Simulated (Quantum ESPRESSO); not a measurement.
# Carriers in Zn2SeS ([001] superlattice of 1 + 1 monolayers, cell built by hand)

Aim: where do the bands of Zn2SeS ([001] superlattice of 1 + 1 monolayers, cell built by hand) have their extrema, how heavy are electrons and holes, and what Seebeck coefficient follows?

Program: Quantum ESPRESSO 7.5. Level of theory: DFT PBEsol, scalar-relativistic, plane waves, GBRV ultrasoft pseudopotentials. Results are calculated unless marked as measured.

The structure was built from a prototype and need not be the compound's stable phase.

### 1. Set-up

The structure is tetragonal, space group P-4m2 (No. 115). Conventional cell: a = 3.917 Å, b = 3.917 Å, c = 5.540 Å, α = 90.00°, β = 90.00°, γ = 90.00°. Zn has 2 S at 2.40 Å and 2 Se at 2.40 Å nearest. Nearest to Se lie 4 Zn at 2.40 Å. Nearest to S lie 4 Zn at 2.40 Å. Farther neighbours and most contacts between anions are not listed.

Structure file:

```cif
data_structure
_symmetry_space_group_name_H-M 'P 1'
_symmetry_Int_Tables_number 1
_cell_length_a 3.9174
_cell_length_b 3.9174
_cell_length_c 5.5400
_cell_angle_alpha 90.000
_cell_angle_beta 90.000
_cell_angle_gamma 90.000
_cell_volume 85.02
loop_
_atom_site_label
_atom_site_type_symbol
_atom_site_fract_x
_atom_site_fract_y
_atom_site_fract_z
_atom_site_occupancy
Zn1 Zn 0.50000 0.00000 0.75000 1
Se2 Se 0.50000 0.50000 0.00000 1
Zn3 Zn 0.00000 0.50000 0.25000 1
S4 S 0.00000 0.00000 0.50000 1
```

### 2. A first look on a coarse mesh

A cheap first run: it tells metal from semiconductor and sets the mesh and the occupations of what follows.

probe.in

```
&CONTROL
  calculation = 'scf'
  prefix      = 'x'
  outdir      = './tmp'
  pseudo_dir  = './pseudo'
  tprnfor     = .true.
  tstress     = .true.
  verbosity   = 'high'
/
&SYSTEM
  ibrav       = 0
  nat         = 4
  ntyp        = 3
  ecutwfc     = 45.0
  ecutrho     = 270.0
  occupations = 'smearing'
  smearing    = 'gaussian'
  degauss     = 0.01
/
&ELECTRONS
  conv_thr         = 1.0d-07
  mixing_beta      = 0.7
  electron_maxstep = 100
/
ATOMIC_SPECIES
 Zn     65.3800  Zn.upf
 Se     78.9710  Se.upf
 S      32.0600  S.upf
CELL_PARAMETERS angstrom
     3.917372000    0.000000000    0.000000000
     0.000000000    3.917372000    0.000000000
     0.000000000    0.000000000    5.540000000
ATOMIC_POSITIONS crystal
 Zn     0.500000000   0.000000000   0.750000000
 Se     0.500000000   0.500000000   0.000000000
 Zn     0.000000000   0.500000000   0.250000000
 S      0.000000000   0.000000000   0.500000000
K_POINTS automatic
 6 6 4 0 0 0
```

Command:

```
> OMP_NUM_THREADS=1 mpirun -n 4 pw.x -nk 4 -in probe.in > probe.out
```

What it wrote:

```text
Program PWSCF v.7.5

     This program is part of the open-source Quantum ESPRESSO suite
     for quantum simulation of materials; please cite
         "P. Giannozzi et al., J. Phys.:Condens. Matter 21 395502 (2009);
         "P. Giannozzi et al., J. Phys.:Condens. Matter 29 465901 (2017);
         "P. Giannozzi et al., J. Chem. Phys. 152 154105 (2020);
     in publications or presentations arising from this work. More details at

     Message from routine setup:
     using ibrav=0 with symmetry is DISCOURAGED, use correct ibrav instead

     G-vector sticks info
     --------------------
     sticks:   dense  smooth     PW     G-vecs:    dense   smooth      PW
     Sum        1185     777    241                43103    23349    3881

     Using Slab Decomposition

     bravais-lattice index     =            0
     lattice parameter (alat)  =       7.4028  a.u.
     unit-cell volume          =     573.7147 (a.u.)^3
     number of atoms/cell      =            4
     number of atomic types    =            3
     number of electrons       =        52.00
     number of Kohn-Sham states=           31
     kinetic-energy cutoff     =      45.0000  Ry
     charge density cutoff     =     270.0000  Ry
     scf convergence threshold =      1.0E-07
     mixing beta               =       0.7000
     number of iterations used =            8  plain     mixing
     Exchange-correlation= SLA  PW   PSX  PSC
                           (   1   4  10   8   0   0   0)

     celldm(1)=   7.402760  celldm(2)=   0.000000  celldm(3)=   0.000000
     celldm(4)=   0.000000  celldm(5)=   0.000000  celldm(6)=   0.000000

     crystal axes: (cart. coord. in units of alat)
               a(1) = (   1.000000   0.000000   0.000000 )
               a(2) = (   0.000000   1.000000   0.000000 )
               a(3) = (   0.000000   0.000000   1.414213 )

     reciprocal axes: (cart. coord. in units 2 pi/alat)
               b(1) = (  1.000000  0.000000  0.000000 )
               b(2) = (  0.000000  1.000000  0.000000 )
               b(3) = (  0.000000  0.000000  0.707107 )

     PseudoPot. # 1 for Zn read from file:
     ./pseudo/Zn.upf
     Pseudo is Ultrasoft, Zval = 20.0
     Using radial grid of  943 points,  6 beta functions with:
                l(1) =   0
                l(2) =   0
                l(3) =   1
                l(4) =   1
                l(5) =   2
                l(6) =   2
     Q(r) pseudized with  8 coefficients,  rinner =    1.100   1.100   1.100
                                                       1.100   1.100

     PseudoPot. # 2 for Se read from file:
     ./pseudo/Se.upf
     Pseudo is Ultrasoft + core correction, Zval =  6.0
     Using radial grid of  877 points,  6 beta functions with:
                l(1) =   0
                l(2) =   0
                l(3) =   1
                l(4) =   1
                l(5) =   2
                l(6) =   2
     Q(r) pseudized with  8 coefficients,  rinner =    1.300   1.300   1.300
                                                       1.300   1.300

     PseudoPot. # 3 for S  read from file:
     ./pseudo/S.upf
     Pseudo is Ultrasoft + core correction, Zval =  6.0
     Using radial grid of  907 points,  6 beta functions with:
                l(1) =   0
                l(2) =   0
                l(3) =   1
                l(4) =   1
                l(5) =   2
                l(6) =   2
     Q(r) pseudized with  8 coefficients,  rinner =    1.300   1.300   1.300
                                                       1.300   1.300

     atomic species   valence    mass     pseudopotential
     Zn               20.00    65.38000     Zn( 1.00)
     Se                6.00    78.97100     Se( 1.00)
     S                 6.00    32.06000     S ( 1.00)

      8 Sym. Ops. (no inversion) found

                                    s                        frac. trans.

      isym =  1     identity

 cryst.   s( 1) = (     1          0          0      )
                  (     0          1          0      )
                  (     0          0          1      )

 cart.    s( 1) = (  1.0000000  0.0000000  0.0000000 )
                  (  0.0000000  1.0000000  0.0000000 )
                  (  0.0000000  0.0000000  1.0000000 )

      isym =  2     180 deg rotation - cart. axis [0,0,1]

 cryst.   s( 2) = (    -1          0          0      )
                  (     0         -1          0      )
                  (     0          0          1      )

 cart.    s( 2) = ( -1.0000000  0.0000000  0.0000000 )
                  (  0.0000000 -1.0000000  0.0000000 )
                  (  0.0000000  0.0000000  1.0000000 )

      isym =  3     180 deg rotation - cart. axis [1,1,0]

 cryst.   s( 3) = (     0          1          0      )
                  (     1          0          0      )
                  (     0          0         -1      )

 cart.    s( 3) = (  0.0000000  1.0000000  0.0000000 )
                  (  1.0000000  0.0000000  0.0000000 )
                  (  0.0000000  0.0000000 -1.0000000 )

      isym =  4     180 deg rotation - cart. axis [1,-1,0]

 cryst.   s( 4) = (     0         -1          0      )
                  (    -1          0          0      )
                  (     0          0         -1      )

 cart.    s( 4) = (  0.0000000 -1.0000000  0.0000000 )
                  ( -1.0000000  0.0000000  0.0000000 )
                  (  0.0000000  0.0000000 -1.0000000 )

      isym =  5     inv. 180 deg rotation - cart. axis [0,1,0]

 cryst.   s( 5) = (     1          0          0      )
[...]
cart.    s( 5) = (  1.0000000  0.0000000  0.0000000 )
[...]
isym =  6     inv. 180 deg rotation - cart. axis [1,0,0]

 cryst.   s( 6) = (    -1          0          0      )
[...]
cart.    s( 6) = ( -1.0000000  0.0000000  0.0000000 )
[...]
isym =  7     inv.  90 deg rotation - cart. axis [0,0,-1]

 cryst.   s( 7) = (     0          1          0      )
                  (    -1          0          0      )
                  (     0          0         -1      )

 cart.    s( 7) = (  0.0000000 -1.0000000  0.0000000 )
                  (  1.0000000  0.0000000  0.0000000 )
                  (  0.0000000  0.0000000 -1.0000000 )

      isym =  8     inv.  90 deg rotation - cart. axis [0,0,1]

 cryst.   s( 8) = (     0         -1          0      )
                  (     1          0          0      )
                  (     0          0         -1      )

 cart.    s( 8) = (  0.0000000  1.0000000  0.0000000 )
                  ( -1.0000000  0.0000000  0.0000000 )
[...]
-118.3469-118.3469 -72.6859 -72.6859 -72.6761 -72.6761 -72.6658 -72.6658
[...]
occupation numbers
[...]
k = 0.3333-0.5000 0.0000 (  2920 PWs)   bands (ev):

  -118.3469-118.3469 -72.6860 -72.6858 -72.6760 -72.6760 -72.6659 -72.6657
[...]
occupation numbers
[...]
k = 0.3333-0.5000 0.1768 (  2930 PWs)   bands (ev):

  -118.3469-118.3469 -72.6859 -72.6858 -72.6761 -72.6761 -72.6659 -72.6657
[...]
occupation numbers
[...]
k = 0.3333-0.5000-0.3536 (  2924 PWs)   bands (ev):

  -118.3469-118.3469 -72.6859 -72.6859 -72.6761 -72.6761 -72.6658 -72.6658
[...]
4.4818   4.5308  11.2357  11.5020  11.8271  12.2207  13.6091

     occupation numbers
[...]
1.0000   1.0000   0.0000   0.0000   0.0000   0.0000   0.0000

          k =-0.5000-0.5000 0.0000 (  2856 PWs)   bands (ev):

  -118.3468-118.3468 -72.6859 -72.6856 -72.6759 -72.6759 -72.6658 -72.6656
[...]
4.1866   4.2172   9.3459   9.5492  10.0723  10.0723  16.8280

     occupation numbers
[...]
1.0000   1.0000   0.0000   0.0000   0.0000   0.0000   0.0000

          k =-0.5000-0.5000 0.1768 (  2920 PWs)   bands (ev):

  -118.3469-118.3469 -72.6859 -72.6858 -72.6761 -72.6761 -72.6659 -72.6657
[...]
3.9009   3.9294  10.1902  10.4941  10.8815  10.8815  15.5042

     occupation numbers
     1.0000   1.0000   1.0000   1.0000   1.0000   1.0000   1.0000   1.0000
     1.0000   1.0000   1.0000   1.0000   1.0000   1.0000   1.0000   1.0000
     1.0000   1.0000   1.0000   1.0000   1.0000   1.0000   1.0000   1.0000
     1.0000   1.0000   0.0000   0.0000   0.0000   0.0000   0.0000

          k =-0.5000-0.5000-0.3536 (  2896 PWs)   bands (ev):

  -118.3469-118.3469 -72.6858 -72.6858 -72.6761 -72.6761 -72.6657 -72.6657
    -5.8850  -5.3692   0.0616   0.0616   0.1567   0.2049   0.3182   0.3182
     0.3404   0.3404   0.7127   0.7164   1.7341   1.7341   3.6346   3.6346
     3.6668   3.6716  11.5817  12.1122  12.1122  12.1570  13.5439

     occupation numbers
     1.0000   1.0000   1.0000   1.0000   1.0000   1.0000   1.0000   1.0000
     1.0000   1.0000   1.0000   1.0000   1.0000   1.0000   1.0000   1.0000
     1.0000   1.0000   1.0000   1.0000   1.0000   1.0000   1.0000   1.0000
     1.0000   1.0000   0.0000   0.0000   0.0000   0.0000   0.0000

     the Fermi energy is     7.1461 ev

!    total energy              =    -990.00731224 Ry
     estimated scf accuracy    <       0.00000004 Ry
     smearing contrib. (-TS)   =      -0.00000000 Ry
     internal energy E=F+TS    =    -990.00731224 Ry

     The total energy is F=E-TS. E is the sum of the following terms:
     one-electron contribution =    -925.44642659 Ry
     hartree contribution      =     475.39143338 Ry
     xc contribution           =    -121.29781177 Ry
     ewald contribution        =    -418.65450725 Ry

     convergence has been achieved in   7 iterations

     Forces acting on atoms (cartesian axes, Ry/au):

     atom    1 type  1   force =     0.00000000    0.00000000   -0.02724905
     atom    2 type  2   force =     0.00000000    0.00000000    0.00000000
     atom    3 type  1   force =     0.00000000    0.00000000    0.02724905
     atom    4 type  3   force =     0.00000000    0.00000000    0.00000000
     The non-local contrib.  to forces
     atom    1 type  1   force =     0.00000000    0.00000000   -0.03167611
     atom    2 type  2   force =     0.00000000    0.00000000    0.00000000
     atom    3 type  1   force =     0.00000000    0.00000000    0.03167611
     atom    4 type  3   force =     0.00000000    0.00000000    0.00000000
     The ionic contribution  to forces
     atom    1 type  1   force =    -0.00000000   -0.00000000    0.00000000
     atom    2 type  2   force =     0.00000000   -0.00000000   -0.00000000
     atom    3 type  1   force =    -0.00000000   -0.00000000    0.00000000
     atom    4 type  3   force =    -0.00000000   -0.00000000   -0.00000000
     The local contribution  to forces
     atom    1 type  1   force =     0.00000000    0.00000000    0.00437820
     atom    2 type  2   force =     0.00000000    0.00000000    0.00000000
     atom    3 type  1   force =    -0.00000000    0.00000000   -0.00437820
     atom    4 type  3   force =     0.00000000   -0.00000000    0.00000000
     The core correction contribution to forces
[...]
The Hubbard contrib.    to forces
     atom    1 type  1   force =     0.00000000    0.00000000    0.00000000
     atom    2 type  2   force =     0.00000000    0.00000000    0.00000000
     atom    3 type  1   force =     0.00000000    0.00000000    0.00000000
     atom    4 type  3   force =     0.00000000    0.00000000    0.00000000
     The SCF correction term to forces
     atom    1 type  1   force =    -0.00000000    0.00000000    0.00004886
     atom    2 type  2   force =    -0.00000000   -0.00000000   -0.00000000
     atom    3 type  1   force =    -0.00000000   -0.00000000   -0.00004886
     atom    4 type  3   force =    -0.00000000    0.00000000    0.00000000

     Total force =     0.038536     Total SCF correction =     0.000069

     Computing stress (Cartesian axis) and pressure

          total   stress  (Ry/bohr**3)                   (kbar)     P=      -15.70
  -0.00010330  -0.00000000   0.00000000          -15.20       -0.00        0.00
  -0.00000000  -0.00010330   0.00000000           -0.00      -15.20        0.00
   0.00000000   0.00000000  -0.00011357            0.00        0.00      -16.71

     kinetic stress (kbar)  16175.60     -0.00      0.00
                               -0.00  16175.60      0.00
                                0.00      0.00  16174.06

     local   stress (kbar) -14268.58      0.00      0.00
                                0.00 -14268.58     -0.00
                                0.00     -0.00 -14265.58

     nonloc. stress (kbar)   1060.60      0.00      0.00
                                0.00   1060.60      0.00
                                0.00      0.00   1059.24

     hartree stress (kbar)  40631.96      0.00     -0.00
                                0.00  40631.96      0.00
                               -0.00      0.00  40630.28

     exc-cor stress (kbar)   -408.18     -0.00     -0.00
                               -0.00   -408.18      0.00
                               -0.00      0.00   -408.22

     corecor stress (kbar)  -7424.48      0.00      0.00
                                0.00  -7424.48     -0.00
                                0.00     -0.00  -7424.36

     ewald   stress (kbar) -35782.13      0.00     -0.00
                                0.00 -35782.13      0.00
                               -0.00      0.00 -35782.13

     hubbard stress (kbar)      0.00      0.00      0.00
                                0.00      0.00      0.00
                                0.00      0.00      0.00

     DFT-D   stress (kbar)      0.00      0.00      0.00
[...]
XDM     stress (kbar)      0.00      0.00      0.00
[...]
dft-nl  stress (kbar)      0.00      0.00      0.00
                                0.00      0.00      0.00
                                0.00      0.00      0.00

     TS-vdW  stress (kbar)      0.00      0.00      0.00
                                0.00      0.00      0.00
                                0.00      0.00      0.00

     MDB     stress (kbar)      0.00      0.00      0.00
                                0.00      0.00      0.00
                                0.00      0.00      0.00

     3D-RISM stress (kbar)      0.00      0.00      0.00
                                0.00      0.00      0.00
                                0.00      0.00      0.00

     Writing all to output data dir ./tmp/x.save/ :
     XML data file, charge density, pseudopotentials, collected wavefunctions

   JOB DONE.
```

It took 20 s on 4 MPI ranks of Intel Xeon at 2.70GHz, shared host; peak memory 0.12 GiB.

This step gave:

- free energy: -13469.7357 eV
- energy per atom: -3367.4339 eV
- volume per atom: 21.25 Å³
- pressure: -1.570 GPa
- gap on the ground-state mesh: 1.543 eV

Force by atom:

```tsv
atom	x (eV/Å)	y (eV/Å)	z (eV/Å)	size
Zn1	0.000	0.000	-0.701	0.701
Se2	0.000	0.000	0.000	0.000
Zn3	0.000	0.000	0.701	0.701
S4	0.000	0.000	0.000	0.000
```

The cell starts stretched (-1.6 GPa), and the mesh shows a gap of 1.54 eV.

(Continued in part 2 of 6.)

[Launcher and loader lines and one remark on files are left out of these logs.]

[Logs are printed without paths, hosts, clocks, repeated set-up lines and the standing remarks that a program may print on its own settings, such as how far it seeks lower states.]

[Hosts, paths, dates, database ids (printed as entryN), source tags and the programs' standing remarks are cut or masked in the printed files.]
